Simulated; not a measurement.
**Localised basis functions on CdSe(11-20)/C(110) interface (60 atoms)**

Aim: test how closely localised support functions follow the reference on CdSe(11-20)/C(110) interface (60 atoms), and at what cost. A setting counts as converged where the r.m.s. difference of forces stays under 1 % of the r.m.s. force.

Program: an electronic-structure code. Level of theory: Kohn-Sham DFT, PBE, PAW (set soft_2, large core), plane waves. Results are calculated unless marked as measured.

**1. Starting point**

The cell holds 60 atoms: 6 Cd, 6 Se and 48 C. Its edges and angles: a = 7.010 Å, b = 7.448 Å, c = 12.063 Å, α = 90.0°, β = 90.0°, γ = 90.0°. It derives from CdSe and C. Wurtzite CdSe(11-20), 3 repeat layers, 1 surface cells, strained +0.00 and -0.00 %; diamond-structure C(110), 4 layers, 6 cells, -1.74 and -1.57 %; outer planes 1.94 Å apart and 1.99 Å at the second interface of the periodic stack; not relaxed, displaced by a Gaussian of 0.02 Å. Regions: CdSe, 12 atoms (6 Cd and 6 Se); C, 48 atoms (48 C).

Limits known from the start: The host structure and its lattice constant were typed by rule, without a check against the phase diagram.

**2. Plane-wave single point**

The first run uses the default basis; a harder plane-wave run follows as the reference for the support functions.

File input.yaml:

```yaml
crystal:
  lattice:
    - [7.01, 0.0, 0.0]
    - [0.0, 7.4478, 0.0]
    - [0.0, 0.0, 12.06332]
  atoms:
    - { symbol: Cd, position: [0.99914, 0.99722, 0.00113] }
    - { symbol: Se, position: [0.87736, 0.66358, 0.99957] }
    - { symbol: Cd, position: [0.50707, 0.66505, 0.00036] }
    - { symbol: Se, position: [0.37581, 0.00259, 0.99894] }
    - { symbol: Cd, position: [0.998, 0.49806, 0.18029] }
    - { symbol: Se, position: [0.87461, 0.16615, 0.17761] }
    - { symbol: Cd, position: [0.49677, 0.16664, 0.17698] }
    - { symbol: Se, position: [0.37159, 0.50082, 0.17961] }
    - { symbol: Cd, position: [0.99752, 0.99619, 0.35599] }
    - { symbol: Se, position: [0.87244, 0.66504, 0.35634] }
    - { symbol: Cd, position: [0.50364, 0.66754, 0.35515] }
    - { symbol: Se, position: [0.38154, 0.99965, 0.3551] }
    - { symbol: C, position: [0.0568, 0.49735, 0.52] }
    - { symbol: C, position: [0.6742, 0.33044, 0.5196] }
    - { symbol: C, position: [0.80289, 0.33584, 0.62506] }
    - { symbol: C, position: [0.92796, 0.50313, 0.62437] }
    - { symbol: C, position: [0.05328, 0.49946, 0.72838] }
    - { symbol: C, position: [0.67999, 0.33349, 0.72875] }
    - { symbol: C, position: [0.8028, 0.33114, 0.83734] }
    - { symbol: C, position: [0.92557, 0.49804, 0.83346] }
    - { symbol: C, position: [0.05117, 0.83143, 0.51693] }
    - { symbol: C, position: [0.67861, 0.66626, 0.51495] }
    - { symbol: C, position: [0.80534, 0.66371, 0.62287] }
    - { symbol: C, position: [0.92717, 0.83589, 0.62651] }
    - { symbol: C, position: [0.05214, 0.83469, 0.72879] }
    - { symbol: C, position: [0.67693, 0.67169, 0.73001] }
    - { symbol: C, position: [0.80644, 0.66241, 0.83537] }
    - { symbol: C, position: [0.9253, 0.83094, 0.83701] }
    - { symbol: C, position: [0.5519, 0.49378, 0.51655] }
    - { symbol: C, position: [0.17587, 0.33186, 0.51853] }
    - { symbol: C, position: [0.30321, 0.33377, 0.62312] }
    - { symbol: C, position: [0.43081, 0.4957, 0.62444] }
    - { symbol: C, position: [0.55411, 0.50121, 0.72979] }
    - { symbol: C, position: [0.18279, 0.33377, 0.72599] }
    - { symbol: C, position: [0.30119, 0.32979, 0.8355] }
    - { symbol: C, position: [0.42575, 0.50132, 0.83784] }
    - { symbol: C, position: [0.04632, 0.16852, 0.51798] }
    - { symbol: C, position: [0.67872, 0.99789, 0.51367] }
    - { symbol: C, position: [0.80225, 0.00103, 0.62365] }
    - { symbol: C, position: [0.92652, 0.16699, 0.62333] }
    - { symbol: C, position: [0.05386, 0.16556, 0.73038] }
    - { symbol: C, position: [0.67405, 0.00114, 0.72662] }
    - { symbol: C, position: [0.79827, 0.00208, 0.83529] }
    - { symbol: C, position: [0.9329, 0.1646, 0.83356] }
    - { symbol: C, position: [0.55576, 0.83344, 0.51743] }
    - { symbol: C, position: [0.17809, 0.66429, 0.5173] }
    - { symbol: C, position: [0.30724, 0.6683, 0.62255] }
    - { symbol: C, position: [0.42753, 0.83023, 0.62251] }
    - { symbol: C, position: [0.55269, 0.83444, 0.73131] }
    - { symbol: C, position: [0.1752, 0.66783, 0.72962] }
    - { symbol: C, position: [0.30348, 0.6685, 0.83157] }
    - { symbol: C, position: [0.42906, 0.83071, 0.83598] }
    - { symbol: C, position: [0.55213, 0.17086, 0.51908] }
    - { symbol: C, position: [0.17313, 0.00293, 0.51732] }
    - { symbol: C, position: [0.30354, 0.002, 0.62286] }
    - { symbol: C, position: [0.42779, 0.16836, 0.62297] }
    - { symbol: C, position: [0.55299, 0.16557, 0.72894] }
    - { symbol: C, position: [0.17852, 0.00124, 0.72823] }
    - { symbol: C, position: [0.30196, 0.00533, 0.83336] }
    - { symbol: C, position: [0.42645, 0.16842, 0.83505] }
kpoints:
  mp_grid: { grid: [2, 2, 1] }
hamiltonian:
  xc: pbe
  pseudopotentials: { kind: paw, core: large }
scf:
  occupations: { method: gaussian, width: 0.05 }
output:
  forces: true
  stress: true
  populations: true
  dos:
    method: { smearing: { sigma: 0.15 } }
    de: 0.1
    projected:
      site_lists:
        C: [12, 13, 14, 15, 16, 17, 18, 19, 20, 21, 22, 23, 24, 25, 26, 27, 28, 29, 30, 31, 32, 33, 34, 35, 36, 37, 38, 39, 40, 41, 42, 43, 44, 45, 46, 47, 48, 49, 50, 51, 52, 53, 54, 55, 56, 57, 58, 59]
        Cd: [Cd]
        Se: [Se]
        CdSe: [0, 1, 2, 3, 4, 5, 6, 7, 8, 9, 10, 11]
  eigenvalues: true
  write_density: true
  write_potential: true
  volumetric_format: npy
```

The run is started by

```bash
$ dft run input.yaml --threads 4 --pin off --max-ram 8192MiB --backend cpu --events-out ev --progress --plain --runs-dir out
```

Numbers of over 12 decimals in the logs are rounded to 6 here.

What it wrote:

```text
Engine: dft, aarch64-unknown-linux-gnu
Pseudopotentials: kind: paw
Pseudopotential: Cd, paw, valence charge 20, recommended cutoff 420 eV (normal), Cd.paw
Pseudopotential: Se, paw, valence charge 6, recommended cutoff 420 eV (normal), Se.paw#standard-large-core
Pseudopotential: C, paw, valence charge 4, recommended cutoff 420 eV (normal), C.paw
[... 5 lines on functional and potentials left out ...]
Crystal: 60 atoms, lattice volume = 629.815 Å³
Basis set: ecut = 420 eV, 12319 PW (Γ), exchange–correlation on 96×100×162 points (8 copies of the dense FFT grid, shifted against one another)
Bands: 234, of which v1, the nominal top of the filled ones, is band 174 counted from 1 (173 counted from 0)
Symmetry: 1 space group operations
Space group: P1 (ITA 1), of the structure as read, at distance tolerance 8.6e-5 Å
k-points: 4
[... 7 lines on functional and potentials left out ...]
Initial density: superposition of atomic densities (chi_scale 0.1, normalization cell, long waves of neutral atoms (reshape's long-wave potential 3.79 eV rms, cloud 2.64 Å wide))
Initial wavefunctions: pseudopotential atomic-orbital guess
Functional: x = pbe(κ = 0.804, μ = 0.219515), c = pbe(β = 0.066725)
SCF iter   1: F=—  HF=-77011.737676 eV  |F-HF|=—  |Δ(HF+E_count)|=         —  Δρ=1.02e-1  dr2=9.18e1  ethr=3.10e-3  ⟨swp⟩=8.2  Hψ=4549  notcnv=0  defer=158
preconditioner: auto → LDOS  [metal: Δε(μ)=0.043 eV  Ē_g=14.240 eV  σ=0.050 eV  W_gap=0.44  n_scr=160 (ndim 8)  ℏωp=25.6 eV  f_vac=0.035  D(μ)=13.60/eV (n_scr^D=70)  β→1.0]
SCF iter   2: F=—  HF=-76999.115717 eV  |F-HF|=—  |Δ(HF+E_count)|=    1.26e1  Δρ=6.09e-2  dr2=2.05e1  ethr=3.10e-3  ⟨swp⟩=4.0  Hψ=2217  notcnv=0  defer=201
SCF iter   3: F=—  HF=-76994.517936 eV  |F-HF|=—  |Δ(HF+E_count)|=    4.60e0  Δρ=2.17e-2  dr2=2.96e0  ethr=3.10e-3  ⟨swp⟩=3.0  Hψ=2266  notcnv=0  defer=202
SCF iter   4: F=—  HF=-76993.802233 eV  |F-HF|=—  |Δ(HF+E_count)|=   7.16e-1  Δρ=7.50e-3  dr2=5.47e-1  ethr=8.51e-4  ⟨swp⟩=2.0  Hψ=1810  notcnv=0  defer=202
SCF iter   5: F=—  HF=-76993.763944 eV  |F-HF|=—  |Δ(HF+E_count)|=   3.83e-2  Δρ=4.58e-3  dr2=1.95e-1  ethr=1.57e-4  ⟨swp⟩=2.5  Hψ=1190  notcnv=0  defer=202
SCF iter   6: F=—  HF=-76993.740613 eV  |F-HF|=—  |Δ(HF+E_count)|=   2.33e-2  Δρ=1.95e-3  dr2=3.49e-2  ethr=5.60e-5  ⟨swp⟩=2.0  Hψ=1174  notcnv=0  defer=202
SCF iter   7: F=—  HF=-76993.736286 eV  |F-HF|=—  |Δ(HF+E_count)|=   4.33e-3  Δρ=8.15e-4  dr2=6.32e-3  ethr=1.00e-5  ⟨swp⟩=2.2  Hψ=1143  notcnv=0  defer=202
SCF iter   8: F=—  HF=-76993.735950 eV  |F-HF|=—  |Δ(HF+E_count)|=   3.36e-4  Δρ=4.09e-4  dr2=1.61e-3  ethr=1.82e-6  ⟨swp⟩=2.5  Hψ=1256  notcnv=0  defer=202
SCF iter   9: F=—  HF=-76993.735818 eV  |F-HF|=—  |Δ(HF+E_count)|=   1.32e-4  Δρ=2.28e-4  dr2=5.31e-4  ethr=4.62e-7  ⟨swp⟩=2.5  Hψ=1250  notcnv=0  defer=202
SCF iter  10: F=—  HF=-76993.735903 eV  |F-HF|=—  |Δ(HF+E_count)|=   8.50e-5  Δρ=1.04e-4  dr2=1.07e-4  ethr=1.53e-7  ⟨swp⟩=2.2  Hψ=1007  notcnv=0  defer=202
SCF iter  11: F=—  HF=-76993.735921 eV  |F-HF|=—  |Δ(HF+E_count)|=   1.76e-5  Δρ=4.69e-5  dr2=2.20e-5  ethr=3.08e-8  ⟨swp⟩=2.0  Hψ=864  notcnv=0  defer=202
SCF iter  12: F=—  HF=-76993.735645 eV  |F-HF|=—  |Δ(HF+E_count)|=   2.75e-4  Δρ=2.04e-5  dr2=4.00e-6  ethr=6.32e-9  ⟨swp⟩=2.0  Hψ=1165  notcnv=0  defer=202
SCF iter  13: F=—  HF=-76993.735645 eV  |F-HF|=—  |Δ(HF+E_count)|=   2.21e-7  Δρ=1.10e-5  dr2=1.23e-6  ethr=1.15e-9  ⟨swp⟩=2.5  Hψ=1270  notcnv=0  defer=202
SCF iter  14: F=—  HF=-76993.735645 eV  |F-HF|=—  |Δ(HF+E_count)|=   8.91e-8  Δρ=6.13e-6  dr2=3.98e-7  ethr=3.54e-10  ⟨swp⟩=2.2  Hψ=1215  notcnv=0  defer=202
SCF iter  15: F=-76993.735645 eV  HF=-76993.735645 eV  |F-HF|=6.85e-8  |Δ(HF+E_count)|=   3.73e-8  Δρ=3.04e-6  dr2=9.01e-8  ethr=2.87e-11  ⟨swp⟩=27.0  Hψ=10765  notcnv=0
SCF 1 converged in 15 iterations: F = -76993.735645 eV  dr2 = 9.01e-8
  greatest PAW one-centre occupation: 1.000 electrons in one spin orbital (limit 2), on the Cd atom at site 4 (counted from 0), in its partial waves of l = 0
SCF converged after 15 iterations
Free energy (F): -76993.735645 eV
Harris-Foulkes:  -76993.735645 eV  (|F-HF|=6.85e-8)
Internal energy: -76993.702356 eV  (E = F + TS)
E sigma→0 (E₀):  -76993.719000 eV
Entropy (-TS):   -0.033289 eV (-0.555 meV/atom)
Fermi energy:    9.622405 eV
--- Per-component energies (eV) ---
  E_band       = -2663.223331
  E_kinetic    = 7995.176629
  E_local      = -33751.507605  (includes V_loc(G=0)·N_el)
  E_nonlocal   = 1813.684431
  E_hartree    = 14785.530849
  E_xc         = -4515.922202
  E_vxc        = -4688.960357  (∫ρ·V_xc dr)
  E_paw        = -42483.074751  (= ΣΔE_a)
  E_vpaw       = -3602.685538  (= ΣTr[D̂ρ^β])
  E_aug_tail   = 0.000428  (compensation charges beyond the density's cutoff)
  E_ewald      = -20837.590134
  E_smearing   = -0.033289  (= −TS)
  E_closure    = -0.000000  (closes the sum)
  Σ components = -76993.735645   (vs F -76993.735645, Δ=0.00e0)
--- Forces (eV/Å), atoms counted from 1 ---
  atom   1  Cd     0.07585466     0.97407538     0.41793281
  atom   2  Se    -0.16753173    -0.49869939     2.17730876
  atom   3  Cd    -0.23704025    -0.90051423     0.56653641
  atom   4  Se    -0.44752977     0.27679417     1.94484915
  atom   5  Cd     0.20662476    -0.62503536     0.00815060
  atom   6  Se    -0.15248411    -0.30473896    -0.03353621
  atom   7  Cd     0.27073510     0.70176202     0.11150122
  atom   8  Se    -0.00858279     0.24362802    -0.20750544
  atom   9  Cd    -1.80830216     1.00870056    -1.44083598
  atom  10  Se    -0.35595125    -0.74488130     0.37252055
  atom  11  Cd    -2.32055950    -1.01696894    -1.54596792
  atom  12  Se    -0.94565823     0.79684161     0.27024598
  atom  13  C      3.37467549     0.40496830     0.74936865
  atom  14  C     -2.79433493     0.76831014     0.69210148
[...]
atom  59  C      3.59038217    -1.71931608    -1.23867408
  atom  60  C     -2.25013014     0.33107826    -1.87600774
  max |Σ_I F_I| component: 6.46e-5 eV/Å
--- Stress (GPa, compression-positive) ---
        6.583740       0.042335       2.902275
        0.042335       9.014481       0.017301
        2.902275       0.017301      -1.791490
  P = ⅓ Tr σ = 4.6022 GPa (46.022 kbar)
--- Band table (eV) ---
  k-point 0: bands = ["-93.2380", "-93.2158", "-93.0359", "-93.0115", [... 218 levels ...], "17.4908", "17.6506", "17.7179", "17.8007", "17.8897", "17.9372", "18.0224", "18.0595", "18.1341", "18.1563", "18.2208", "18.2917"]
[...]
--- Löwdin populations: 60 sites ---
  site symbol       q [e]
     0     Cd     18.6680
     1     Se      6.2425
     2     Cd     18.6811
[...]
59      C      4.0294
  spilling = 0.007290 (of n_electrons = 348.000000)
```

Run time: 58 s. Hardware: 4 threads of Arm Neoverse N1, shared host; peak memory 2.7 GiB; 3.8 min of CPU time.

The program notes that potentials were chosen by core size.

The run gave:

```
free energy                             : -76993.7356 eV
free energy per atom                    : -1283.2289 eV/atom
SCF cycles                              : 15
pressure                                : 4.602 GPa
r.m.s. force component                  : 1.492 eV/Å
longest force                           : 4.324 eV/Å
Fermi energy                            : 9.622 eV
levels partly filled by over 2 per cent : 7
spilling of the projection              : 0.00729
```

The r.m.s. force component of 1.5 eV/Å sets the scale for the differences below.

**3. Plane waves at 750 eV (750 eV)**

A harder cutoff gives the support functions a reference with less basis error.

input.yaml, the sections that differ from step 2:

```yaml
output:
  forces: true
  eigenvalues: true
basis:
  ecutwfc: "750 eV"
# crystal, kpoints, hamiltonian, scf: as in step 2
```

What it wrote:

```text
[...]
Crystal: 60 atoms, lattice volume = 629.815 Å³
Basis set: ecut = 750 eV, 29419 PW (Γ), exchange–correlation on 128×144×216 points (8 copies of the dense FFT grid, shifted against one another)
Bands: 234, of which v1, the nominal top of the filled ones, is band 174 counted from 1 (173 counted from 0)
Symmetry: 1 space group operations
[...]
k-points: 4
[...]
SCF iter   1: F=—  HF=-77011.942783 eV  |F-HF|=—  |Δ(HF+E_count)|=         —  Δρ=1.02e-1  dr2=9.22e1  ethr=3.10e-3  ⟨swp⟩=8.8  Hψ=4717  notcnv=0  defer=154
[...]
SCF iter  15: F=—  HF=-76993.939093 eV  |F-HF|=—  |Δ(HF+E_count)|=   4.64e-8  Δρ=3.31e-6  dr2=1.05e-7  ethr=1.41e-10  ⟨swp⟩=2.0  Hψ=1400  notcnv=0  defer=202
SCF iter  16: F=-76993.939093 eV  HF=-76993.939093 eV  |F-HF|=1.34e-8  |Δ(HF+E_count)|=   9.90e-9  Δρ=1.65e-6  dr2=2.25e-8  ethr=2.87e-11  ⟨swp⟩=22.2  Hψ=6925  notcnv=0
SCF 1 converged in 16 iterations: F = -76993.939093 eV  dr2 = 2.25e-8
[...]
SCF converged after 16 iterations
Free energy (F): -76993.939093 eV
[...]
Internal energy: -76993.905810 eV  (E = F + TS)
E sigma→0 (E₀):  -76993.922452 eV
Entropy (-TS):   -0.033283 eV (-0.555 meV/atom)
Fermi energy:    9.621869 eV
[...]
Σ components = -76993.939093   (vs F -76993.939093, Δ=0.00e0)
--- Forces (eV/Å), atoms counted from 1 ---
  atom   1  Cd     0.07588872     0.97376556     0.41715634
  atom   2  Se    -0.16785140    -0.49834865     2.17690505
  atom   3  Cd    -0.23708081    -0.90015787     0.56586872
  atom   4  Se    -0.44788192     0.27651814     1.94446728
[...]
atom  60  C     -2.24903927     0.33139490    -1.87651827
  max |Σ_I F_I| component: 1.12e-4 eV/Å
--- Band table (eV) ---
[...]
```

Elapsed: 94 s, on 4 threads; peak memory 5.9 GiB; 5.8 min of CPU time.

Forces differ from the reference by 0.57 meV/Å r.m.s., 0.038 % of their size, well within a tolerance of 1 %; the energy by -3.4 meV/atom. It took 94 s and 16 cycles; the reference's time can't be set against it, since the two runs asked for unlike analyses.

**4. Support functions medium**

The cell is solved in localised support functions. The level medium gives here a grid of 36×36×54 points and a radius of 3.25 Å. Besides, the program derives a nominal cutoff of 420 eV for this run, against the reference's 750.

This step: Kohn-Sham DFT, PBE, PAW (set soft_2, large core), localised support functions (medium).

input.yaml, the sections that differ from step 3:

```yaml
scf:
  occupations: { method: gaussian, width: 0.05 }
  eigensolver: { kind: { support_functions: { accuracy: medium } } }
  max_iter: 150
output:
  forces: true
# crystal, kpoints, hamiltonian: as in step 3
# basis: removed
```

What it wrote:

```text
Warning: scf.eigensolver.kind.support_functions: disabling space-group detection — the functions' gradient is summed over unrotated k-points, so no spatial operation reduces the k-mesh or symmetrises the density; time reversal is kept, so that k and −k are solved as one point where they differ and the mesh holds both, and exact exchange and, on two spinor components, a DFT+U term hold to it where the run has them: [...]
settings of this run that can trade accuracy for cost: scf.eigensolver.kind.support_functions [...]
[...]
Crystal: 60 atoms, lattice volume = 629.815 Å³
Basis set: ecut = 420 eV, 12319 PW (Γ), exchange–correlation on 96×100×162 points (8 copies of the dense FFT grid, shifted against one another)
Bands: 209, of which v1, the nominal top of the filled ones, is band 174 counted from 1 (173 counted from 0)
Symmetry: 1 space group operations
k-points: 4
[...]
Eigensolver: Support functions (medium, 36×36×54 points, laid for a spacing of at most 0.228497 Å, radius 3.247154 Å, up to 3.903250 Å in less dense regions, 3 species' potentials softened for the grid, 2 wholly corrected for its errors in the mean over positions, 3 with the egg-box correction, energy correction by stochastic trace)
[...]
SCF iter   1: F=—  HF=-76987.847463 eV  |F-HF|=—  |Δ(HF+E_count)|=         —  Δρ=1.04e-1  dr2=1.01e2  ethr=1.00e-1
[...]
SCF iter  16: F=—  HF=-76993.892571 eV  |F-HF|=—  |Δ(HF+E_count)|=   2.00e-3  Δρ=1.19e-5  dr2=2.37e-6  ethr=1.66e-9  κ⁻¹=2.9e-4(r=7)
SCF iter  17: F=-76993.892571 eV  HF=-76993.892572 eV  |F-HF|=3.90e-7  |Δ(HF+E_count)|=   3.61e-7  Δρ=6.51e-6  dr2=1.07e-6  ethr=6.82e-10
SCF 1 converged in 17 iterations: F = -76993.945378 eV  dr2 = 1.07e-6
[...]
SCF converged after 17 iterations
Stability not checked: this state was not tested for a lower state beside it, because the mixer in use, unlike msr1, does not test its closes by its own steps (another_mixer; see scf.mixing.algorithm and scf.lower_state_search)
Free energy (F): -76993.945378 eV
[...]
Internal energy: -76993.912324 eV  (E = F + TS)
E sigma→0 (E₀):  -76993.928851 eV
Entropy (-TS):   -0.033054 eV (-0.551 meV/atom)
Fermi energy:    9.623794 eV
[...]
Σ components = -76993.945378   (vs F -76993.945378, Δ=0.00e0)
--- Forces (eV/Å), atoms counted from 1 ---
  atom   1  Cd     0.07657906     0.97241644     0.40569785
  atom   2  Se    -0.16738185    -0.49910171     2.17606136
  atom   3  Cd    -0.23692989    -0.89849472     0.55519348
  atom   4  Se    -0.44853380     0.27742325     1.94404783
[...]
atom  60  C     -2.24953086     0.33239840    -1.87800530
  max |Σ_I F_I| component: 8.03e-3 eV/Å
--- Band table (eV) ---
[...]
guard bands above this table: 30 of the run's 209 bands (output.publish_guard_bands: true publishes all)
[...]
```

Elapsed: 2.2 min, on 4 threads; peak memory 1.7 GiB.

The program notes that the band table was not solved further than the SCF left it and it switched symmetry off.

Keys that differ from the reference: basis.ecutwfc removed, support_functions.accuracy = "medium" and scf.max_iter = 150.

Forces differ from the reference by 2.1 meV/Å r.m.s., 0.14 % of their size, well within a tolerance of 1 %; the energy by -0.10 meV/atom. It took 1.4 times the reference's time (shared host, so rough).

(Continued in part 2 of 3.)

[Logs are printed without paths, hosts, clocks, repeated set-up lines and the standing remarks that a program may print on its own settings, such as how far it seeks lower states.]

[Hosts, paths, dates, database ids (printed as entryN), source tags and the programs' standing remarks are cut or masked in the printed files.]
